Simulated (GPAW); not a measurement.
# Cutoff, mesh and smearing for a 2-layer slab of Cu(110)

Wanted: a convergence study on the slab a 2-layer slab of Cu(110).

Method: GPAW, PAW setups; slab in vacuum, in GPAW 26.7.0.

## (1) The structure

The cell holds 2 atoms: 2 Cu. Cell: a = 3.610 Å, b = 2.553 Å, c = 15.276 Å, α = 90.0°, β = 90.0°, γ = 90.0°. Vacuum lies along c.

As a file:

```cif
data_structure
_symmetry_space_group_name_H-M 'P 1'
_symmetry_Int_Tables_number 1
_cell_length_a 3.6100
_cell_length_b 2.5527
_cell_length_c 15.2763
_cell_angle_alpha 90.000
_cell_angle_beta 90.000
_cell_angle_gamma 90.000
_cell_volume 140.77
loop_
_atom_site_label
_atom_site_type_symbol
_atom_site_fract_x
_atom_site_fract_y
_atom_site_fract_z
_atom_site_occupancy
Cu1 Cu 0.50000 0.50000 0.45823 1
Cu2 Cu 0.00000 0.00000 0.54177 1
```

## (2) Relaxation

The atoms are relaxed first, since the surface dipole, and with it the work function, follows the positions of the outer layers. The lowest 1 atoms are held at bulk positions and keep their forces.

Contents of run.py:

```python
import json
import numpy as np
from ase import Atoms
from ase.constraints import FixAtoms
from ase.optimize import BFGS
from gpaw import GPAW, PW

slab = Atoms(
    ['Cu', 'Cu'],
    positions=[
        [1.80500, 1.27633, 7.00000],
        [0.00000, 0.00000, 8.27633]],
    cell=[[3.61, 0.0, 0.0], [0.0, 2.55266, 0.0], [0.0, 0.0, 15.27633]],
    pbc=[True, True, False])

slab.calc = GPAW(mode=PW(400), xc='PBE', kpts={'size': (9, 12, 1), 'gamma': True},
                 occupations={'name': 'fermi-dirac', 'width': 0.1}, nbands='140%',
                 convergence={'density': 0.0001}, maxiter=200,
                 poissonsolver={'dipolelayer': 'xy'},
                 symmetry={'tolerance': 1e-3, 'extra_ids': [1, 0]}, txt='slab.txt')
result = {}
slab.set_constraint(FixAtoms([0]))
path = []
opt = BFGS(slab, maxstep=0.2)
opt.attach(lambda: path.append((slab.get_potential_energy(), slab.positions.tolist(), slab.get_forces().tolist())))
result['relaxed'] = bool(opt.run(fmax=0.05, steps=30))
result['path'] = path
energy = slab.get_potential_energy()
fermi = slab.calc.get_fermi_level()
v = slab.calc.get_electrostatic_potential().mean((0, 1)) - fermi
n = slab.calc.get_pseudo_density().mean((0, 1))
L = slab.cell[2, 2]
z = np.arange(len(v)) * L / len(v)
low, high = slab.positions[:, 2].min(), slab.positions[:, 2].max()
below, above = np.interp([low - 4.8, high + 4.8], z, v)
slopes = [np.interp(x, z, np.gradient(v, z)) for x in (low - 4.8, high + 4.8)]
eps = np.array([[slab.calc.get_eigenvalues(k, s) for k in range(len(slab.calc.get_ibz_k_points()))]
                for s in range(slab.calc.get_number_of_spins())]) - fermi
top, bottom = eps[eps < 0].max(), eps[eps > 0].min()
dipole = slab.get_dipole_moment()[2]
print(f'energy {energy:.4f} eV, Fermi level {fermi:.4f} eV, dipole {dipole:.5f} e A')
print(f'potential 4.8 A off the faces, from the Fermi level: lower {below:.4f} eV, upper {above:.4f} eV')
print(f'slope of the potential there: lower {slopes[0]:.5f}, upper {slopes[1]:.5f} eV/A')
print(f'nearest levels on the mesh: {top:.4f} and {bottom:.4f} eV')
print('magnetic moment', round(slab.get_magnetic_moment(), 3))
result.update(energy=energy, fermi=fermi, dipole=dipole, below=below, above=above, slopes=slopes, edges=[top, bottom],
              z=z.tolist(), v=v.tolist(), n=n.tolist(), positions=slab.positions.tolist(),
              forces=slab.get_forces(apply_constraint=False).tolist(), moments=slab.get_magnetic_moments().tolist())
json.dump(result, open('result.json', 'w'))
```

Launch:

```
$ OMP_NUM_THREADS=1 OPENBLAS_NUM_THREADS=1 python run.py
```

The log of the run:

```text
Step          Energy          fmax
BFGS:    0       -5.336260        0.764063
BFGS:    1       -5.344494        0.746717
BFGS:    2       -5.453224        0.330097
BFGS:    3       -5.477950        0.016328
energy -5.4647 eV, Fermi level -2.2256 eV, dipole 0.00003 e A
potential 4.8 A off the faces, from the Fermi level: lower 4.3331 eV, upper 4.3328 eV
slope of the potential there: lower -0.00058, upper 0.00059 eV/A
nearest levels on the mesh: -0.0907 and 0.0106 eV
magnetic moment 0.0
```

Run time: 89 s. Hardware: 1 thread of Intel Xeon Platinum 8488C (Sapphire Rapids), shared host; peak memory 0.18 GiB.

The steps of the relaxation:

```csv
step,energy less that of the first step (eV),largest force (eV/Å)
1,0.0000,0.7641
2,-0.0083,0.7467
3,-0.1181,0.3301
4,-0.1421,0.0163
```

The atoms that moved most (Å):

```csv
atom,dx,dy,dz,length
Cu2,0.000,0.000,-0.369,0.369
```

The relaxed structure:

```
Cu
1.0
     3.61000    0.00000    0.00000
     0.00000    2.55266    0.00000
     0.00000    0.00000   15.27633
Cu
2
Direct
  0.50000 0.50000 0.45823
  0.00000 0.00000 0.51759
```

Numbers from this step:

```
dipole along the normal                    : 2.92e-5 e·Å
levels nearest the Fermi level on the mesh : -0.09071, 0.01057 eV from the Fermi level
upper work function                        : 4.333 eV
lower work function                        : 4.333 eV
```

Electrostatic potential energy of an electron (without an applied field's), less the Fermi level, planar mean against z:

z (Å), electrostatic potential energy of an electron (without an applied field's), less the Fermi level, planar mean (eV) and a bar from the least value:
```
      0.0        4.3 ##############################
      0.5        4.3 ##############################
      1.0        4.3 ##############################
      1.5        4.3 ##############################
      2.0        4.3 ##############################
      2.5        4.3 ##############################
      3.0        4.3 ##############################
      3.5        4.3 ##############################
      4.0        4.3 ##############################
      4.5        4.3 ##############################
      5.0        4.2 ##############################
      5.5        3.8 #############################
      6.0        2.4 ##########################
      6.5       -3.1 ################
      7.0      -11.8 
      7.5      -10.7 ##
      8.0      -10.8 ##
      8.5       -1.5 ###################
      9.0        2.8 ###########################
      9.5        3.9 #############################
     10.0        4.2 ##############################
     10.5        4.3 ##############################
     11.0        4.3 ##############################
     11.5        4.3 ##############################
     12.0        4.3 ##############################
     12.5        4.3 ##############################
     13.0        4.3 ##############################
     13.5        4.3 ##############################
     14.0        4.3 ##############################
     14.5        4.3 ##############################
     15.0        4.3 ##############################
```

Table of pseudo valence density, planar mean by z:

```csv
z (Å),"pseudo valence density, planar mean (e/Å³)"
0.00,0
0.42,0
0.85,0
1.27,0
1.70,1.9e-6
2.12,5.1e-6
2.55,1.4e-5
2.76,2.4e-5
3.18,6.3e-5
3.61,1.7e-4
4.03,4.7e-4
4.46,0.00134
4.88,0.00392
5.30,0.0117
5.73,0.0363
6.15,0.125
6.58,0.526
7.00,1.59
7.43,0.894
7.64,1.14
8.06,1.32
8.49,0.288
8.91,0.0771
9.34,0.0239
9.76,0.00778
10.18,0.00261
10.61,9.1e-4
11.03,3.2e-4
11.46,1.2e-4
11.88,4.3e-5
12.31,1.6e-5
12.52,1.0e-5
12.94,4.3e-6
13.37,2.0e-6
13.79,0
14.22,0
14.64,0
15.06,0
```

The relaxation lowered the energy of the cell by 0.142 eV (energies extrapolated to zero smearing; the optimiser's log prints free energies). The largest force left on a free atom is 0.016 eV/Å.

## (3) Plane waves, PBE

With the geometry fixed, the planar mean of the potential gives the vacuum level on each side.

Changes to run.py since step 2:

```diff
@@ -3,4 +3,2 @@
 from ase import Atoms
-from ase.constraints import FixAtoms
-from ase.optimize import BFGS
 from gpaw import GPAW, PW
@@ -11,3 +9,3 @@
         [1.80500, 1.27633, 7.00000],
-        [0.00000, 0.00000, 8.27633]],
+        [0.00000, 0.00000, 7.90695]],
     cell=[[3.61, 0.0, 0.0], [0.0, 2.55266, 0.0], [0.0, 0.0, 15.27633]],
@@ -17,12 +15,6 @@
                  occupations={'name': 'fermi-dirac', 'width': 0.1}, nbands='140%',
-                 convergence={'density': 0.0001}, maxiter=200,
+                 convergence={'density': 1e-05}, maxiter=200,
                  poissonsolver={'dipolelayer': 'xy'},
-                 symmetry={'tolerance': 1e-3, 'extra_ids': [1, 0]}, txt='slab.txt')
+                 symmetry={'tolerance': 1e-3}, txt='slab.txt')
 result = {}
-slab.set_constraint(FixAtoms([0]))
-path = []
-opt = BFGS(slab, maxstep=0.2)
-opt.attach(lambda: path.append((slab.get_potential_energy(), slab.positions.tolist(), slab.get_forces().tolist())))
-result['relaxed'] = bool(opt.run(fmax=0.05, steps=30))
-result['path'] = path
 energy = slab.get_potential_energy()
```

The log of the run:

```text
energy -5.4647 eV, Fermi level -2.2257 eV, dipole -0.00001 e A
potential 4.8 A off the faces, from the Fermi level: lower 4.3332 eV, upper 4.3332 eV
slope of the potential there: lower -0.00057, upper 0.00061 eV/A
nearest levels on the mesh: -0.0907 and 0.0106 eV
magnetic moment 0.0
```

The job ended after 26 s (1 thread; peak memory 0.18 GiB).

This step gave:

```yaml
dipole_along_the_normal: -1.25e-5 e·Å
levels_nearest_the_fermi_level_on_the_mesh: -0.09072, 0.01059 eV from the Fermi level
```

Table of electrostatic potential energy of an electron (without an applied field's), less the Fermi level, planar mean by z:

```csv
z (Å),"electrostatic potential energy of an electron (without an applied field's), less the Fermi level, planar mean (eV)"
0.0,4.33
0.5,4.33
1.0,4.33
1.5,4.33
2.0,4.33
2.5,4.33
3.0,4.33
3.5,4.33
4.0,4.32
4.5,4.29
5.0,4.18
5.5,3.79
6.0,2.35
6.5,-3.08
7.0,-11.8
7.5,-10.7
8.0,-10.8
8.5,-1.50
9.0,2.78
9.5,3.90
10.0,4.21
10.5,4.30
11.0,4.32
11.5,4.33
12.0,4.33
12.5,4.33
13.0,4.33
13.5,4.33
14.0,4.33
14.5,4.33
15.0,4.33
```

Table of pseudo valence density, planar mean by z:

```csv
z (Å),"pseudo valence density, planar mean (e/Å³)"
3.5,1.4e-4
4.0,4.4e-4
4.5,0.00154
5.0,0.00552
5.5,0.0199
6.0,0.0820
6.5,0.422
7.0,1.59
7.5,0.979
8.0,1.39
8.5,0.279
9.0,0.0624
9.5,0.0159
10.0,0.00427
10.5,0.00123
11.0,3.6e-4
11.5,1.1e-4
```

The potential is flat to 6.1e-4 eV/Å where it is read, so the vacuum is wide enough.

## (4) Cutoff 200

The cutoff limits how sharply the smooth valence waves can vary, which tells mostly near the atoms.

Changes to run.py since step 3:

```diff
@@ -13,3 +13,3 @@
 
-slab.calc = GPAW(mode=PW(400), xc='PBE', kpts={'size': (9, 12, 1), 'gamma': True},
+slab.calc = GPAW(mode=PW(200), xc='PBE', kpts={'size': (9, 12, 1), 'gamma': True},
                  occupations={'name': 'fermi-dirac', 'width': 0.1}, nbands='140%',
```

The log of the run:

```text
energy -1.0139 eV, Fermi level -2.2402 eV, dipole -0.00119 e A
potential 4.8 A off the faces, from the Fermi level: lower 4.3512 eV, upper 4.3613 eV
slope of the potential there: lower -0.01103, upper 0.01036 eV/A
nearest levels on the mesh: -0.0995 and 0.0084 eV
magnetic moment 0.0
```

Elapsed: 11 s, on 1 thread; peak memory 0.14 GiB.

The run finished. A setting was moved off its sound value on purpose, so it serves as a test and not as the result.

The fault put into the input: a cutoff under that of the base run: the energy of the cell lies 4.5 eV from the base value (ecut = 200).

Side by side:

```csv
quantity,this run,sound run,difference
upper work function (eV),4.3613,4.3332,0.0281
lower work function (eV),4.3512,4.3332,0.0180
```

## (5) Cutoff 300

The cutoff limits how sharply the smooth valence waves can vary, which tells mostly near the atoms.

Changes to run.py since step 4:

```diff
@@ -13,3 +13,3 @@
 
-slab.calc = GPAW(mode=PW(200), xc='PBE', kpts={'size': (9, 12, 1), 'gamma': True},
+slab.calc = GPAW(mode=PW(300), xc='PBE', kpts={'size': (9, 12, 1), 'gamma': True},
                  occupations={'name': 'fermi-dirac', 'width': 0.1}, nbands='140%',
```

The log of the run:

```text
energy -5.1550 eV, Fermi level -2.2368 eV, dipole 0.00005 e A
potential 4.8 A off the faces, from the Fermi level: lower 4.3448 eV, upper 4.3524 eV
slope of the potential there: lower 0.00081, upper 0.00081 eV/A
nearest levels on the mesh: -0.0891 and 0.0119 eV
magnetic moment 0.0
```

Run time: 16 s. Hardware: 1 thread; peak memory 0.16 GiB.

The run finished. A setting was moved off its sound value on purpose, so it serves as a test and not as the result.

The fault put into the input: a cutoff under that of the base run: the energy of the cell lies 0.31 eV from the base value (ecut = 300).

The two runs compared:

```csv
quantity,this run,sound run,difference
upper work function (eV),4.3524,4.3332,0.0192
lower work function (eV),4.3448,4.3332,0.0116
```

## (6) Cutoff 700: ecut = 700

The cutoff limits how sharply the smooth valence waves can vary, which tells mostly near the atoms.

Changes to run.py since step 5:

```diff
@@ -13,3 +13,3 @@
 
-slab.calc = GPAW(mode=PW(300), xc='PBE', kpts={'size': (9, 12, 1), 'gamma': True},
+slab.calc = GPAW(mode=PW(700), xc='PBE', kpts={'size': (9, 12, 1), 'gamma': True},
                  occupations={'name': 'fermi-dirac', 'width': 0.1}, nbands='140%',
```

The log of the run:

```text
energy -5.7545 eV, Fermi level -2.2206 eV, dipole -0.00000 e A
potential 4.8 A off the faces, from the Fermi level: lower 4.3266 eV, upper 4.3265 eV
slope of the potential there: lower -0.00046, upper 0.00046 eV/A
nearest levels on the mesh: -0.0907 and 0.0099 eV
magnetic moment 0.0
```

Run time: 48 s. Hardware: 1 thread; peak memory 0.27 GiB.

Numbers from this step:

```
dipole along the normal                    : -4.32e-6 e·Å
levels nearest the Fermi level on the mesh : -0.09073, 0.009859 eV from the Fermi level
upper work function                        : 4.327 eV
lower work function                        : 4.327 eV
```

Table of electrostatic potential energy of an electron (without an applied field's), less the Fermi level, planar mean by z:

z (Å), electrostatic potential energy of an electron (without an applied field's), less the Fermi level, planar mean (eV) and a bar from the least value:
```
      0.0        4.3 ##############################
      0.5        4.3 ##############################
      1.0        4.3 ##############################
      1.5        4.3 ##############################
      2.0        4.3 ##############################
      2.5        4.3 ##############################
      3.0        4.3 ##############################
      3.5        4.3 ##############################
      4.0        4.3 ##############################
      4.5        4.3 ##############################
      5.0        4.2 ##############################
      5.5        3.8 #############################
      6.0        2.4 ##########################
      6.5       -3.1 ################
      7.0      -11.8 
      7.5      -10.7 ##
      8.0      -10.8 ##
      8.5       -1.5 ###################
      9.0        2.8 ###########################
      9.5        3.9 #############################
     10.0        4.2 ##############################
     10.5        4.3 ##############################
     11.0        4.3 ##############################
     11.5        4.3 ##############################
     12.0        4.3 ##############################
     12.5        4.3 ##############################
     13.0        4.3 ##############################
     13.5        4.3 ##############################
     14.0        4.3 ##############################
     14.5        4.3 ##############################
     15.0        4.3 ##############################
```

Table of pseudo valence density, planar mean by z:

```csv
z (Å),"pseudo valence density, planar mean (e/Å³)"
3.5,1.3e-4
4.0,4.4e-4
4.5,0.00152
5.0,0.00543
5.5,0.0201
6.0,0.0799
6.5,0.397
7.0,1.59
7.5,0.925
8.0,1.44
8.5,0.289
9.0,0.0612
9.5,0.0157
10.0,0.00424
10.5,0.00119
11.0,3.5e-4
11.5,1.1e-4
```

The upper face's work function is 4.327 eV, against 4.333 eV in the first plane-wave PBE run at this geometry.

## (7) K mesh 3×4

The mesh in the plane samples the bands: a metal's Fermi level needs it dense, and band edges must lie on it.

Changes to run.py since step 6:

```diff
@@ -13,3 +13,3 @@
 
-slab.calc = GPAW(mode=PW(700), xc='PBE', kpts={'size': (9, 12, 1), 'gamma': True},
+slab.calc = GPAW(mode=PW(400), xc='PBE', kpts={'size': (3, 4, 1), 'gamma': True},
                  occupations={'name': 'fermi-dirac', 'width': 0.1}, nbands='140%',
```

The log of the run:

```text
energy -5.4412 eV, Fermi level -1.8500 eV, dipole -0.00001 e A
potential 4.8 A off the faces, from the Fermi level: lower 3.9929 eV, upper 3.9930 eV
slope of the potential there: lower -0.00065, upper 0.00070 eV/A
nearest levels on the mesh: -0.3782 and 0.4006 eV
magnetic moment 0.0
```

Run time: 8.4 s. Hardware: 1 thread; peak memory 0.15 GiB.

The run finished with changed settings (kpts = [3, 4]); it serves as a test.

Side by side:

```csv
quantity,this run,sound run,difference
upper work function (eV),3.9930,4.3332,-0.340
lower work function (eV),3.9929,4.3332,-0.340
```

The two runs differ clearly in the lower work function: 3.99 eV against 4.33 eV.

## (8) K mesh 5×7

The mesh in the plane samples the bands: a metal's Fermi level needs it dense, and band edges must lie on it.

Changes to run.py since step 7:

```diff
@@ -13,3 +13,3 @@
 
-slab.calc = GPAW(mode=PW(400), xc='PBE', kpts={'size': (3, 4, 1), 'gamma': True},
+slab.calc = GPAW(mode=PW(400), xc='PBE', kpts={'size': (5, 7, 1), 'gamma': True},
                  occupations={'name': 'fermi-dirac', 'width': 0.1}, nbands='140%',
```

The log of the run:

```text
energy -5.4243 eV, Fermi level -2.2000 eV, dipole -0.00001 e A
potential 4.8 A off the faces, from the Fermi level: lower 4.2778 eV, upper 4.2778 eV
slope of the potential there: lower -0.00047, upper 0.00052 eV/A
nearest levels on the mesh: -0.1377 and 0.0571 eV
magnetic moment 0.0
```

The job ended after 10 s (1 thread; peak memory 0.15 GiB).

The run finished with changed settings (kpts = [5, 7]); it serves as a test.

Side by side:

```csv
quantity,this run,sound run,difference
upper work function (eV),4.2778,4.3332,-0.0554
lower work function (eV),4.2778,4.3332,-0.0553
```

One result that differs is the upper work function, 4.28 eV against 4.33 eV.

## (9) K mesh 14×18: kpts = [14, 18]

The mesh in the plane samples the bands: a metal's Fermi level needs it dense, and band edges must lie on it.

Changes to run.py since step 8:

```diff
@@ -13,3 +13,3 @@
 
-slab.calc = GPAW(mode=PW(400), xc='PBE', kpts={'size': (5, 7, 1), 'gamma': True},
+slab.calc = GPAW(mode=PW(400), xc='PBE', kpts={'size': (14, 18, 1), 'gamma': True},
                  occupations={'name': 'fermi-dirac', 'width': 0.1}, nbands='140%',
```

The log of the run:

```text
energy -5.4600 eV, Fermi level -2.2210 eV, dipole -0.00001 e A
potential 4.8 A off the faces, from the Fermi level: lower 4.3278 eV, upper 4.3279 eV
slope of the potential there: lower -0.00056, upper 0.00061 eV/A
nearest levels on the mesh: -0.0188 and 0.0090 eV
magnetic moment 0.0
```

Wall time 62 s (1 thread); peak memory 0.23 GiB.

Numbers from this step:

- dipole along the normal: -1.24e-5 e·Å
- levels nearest the Fermi level on the mesh: -0.01879, 0.009048 eV from the Fermi level
- upper work function: 4.328 eV
- lower work function: 4.328 eV

The electrostatic potential energy of an electron (without an applied field's), less the Fermi level, planar mean by z:

```csv
z (Å),"electrostatic potential energy of an electron (without an applied field's), less the Fermi level, planar mean (eV)"
0.0,4.33
0.5,4.33
1.0,4.33
1.5,4.33
2.0,4.33
2.5,4.33
3.0,4.33
3.5,4.32
4.0,4.31
4.5,4.28
5.0,4.17
5.5,3.78
6.0,2.35
6.5,-3.08
7.0,-11.8
7.5,-10.7
8.0,-10.8
8.5,-1.50
9.0,2.78
9.5,3.90
10.0,4.20
10.5,4.29
11.0,4.32
11.5,4.32
12.0,4.33
12.5,4.33
13.0,4.33
13.5,4.33
14.0,4.33
14.5,4.33
15.0,4.33
```

The upper face's work function is 4.328 eV, against 4.333 eV in the first plane-wave PBE run at this geometry.

[end of part 1 of 2]

[Logs are printed without paths, hosts, clocks, repeated set-up lines and the standing remarks that a program may print on its own settings, such as how far it seeks lower states.]

[Hosts, paths, dates, database ids (printed as entryN), source tags and the programs' standing remarks are cut or masked in the printed files.]
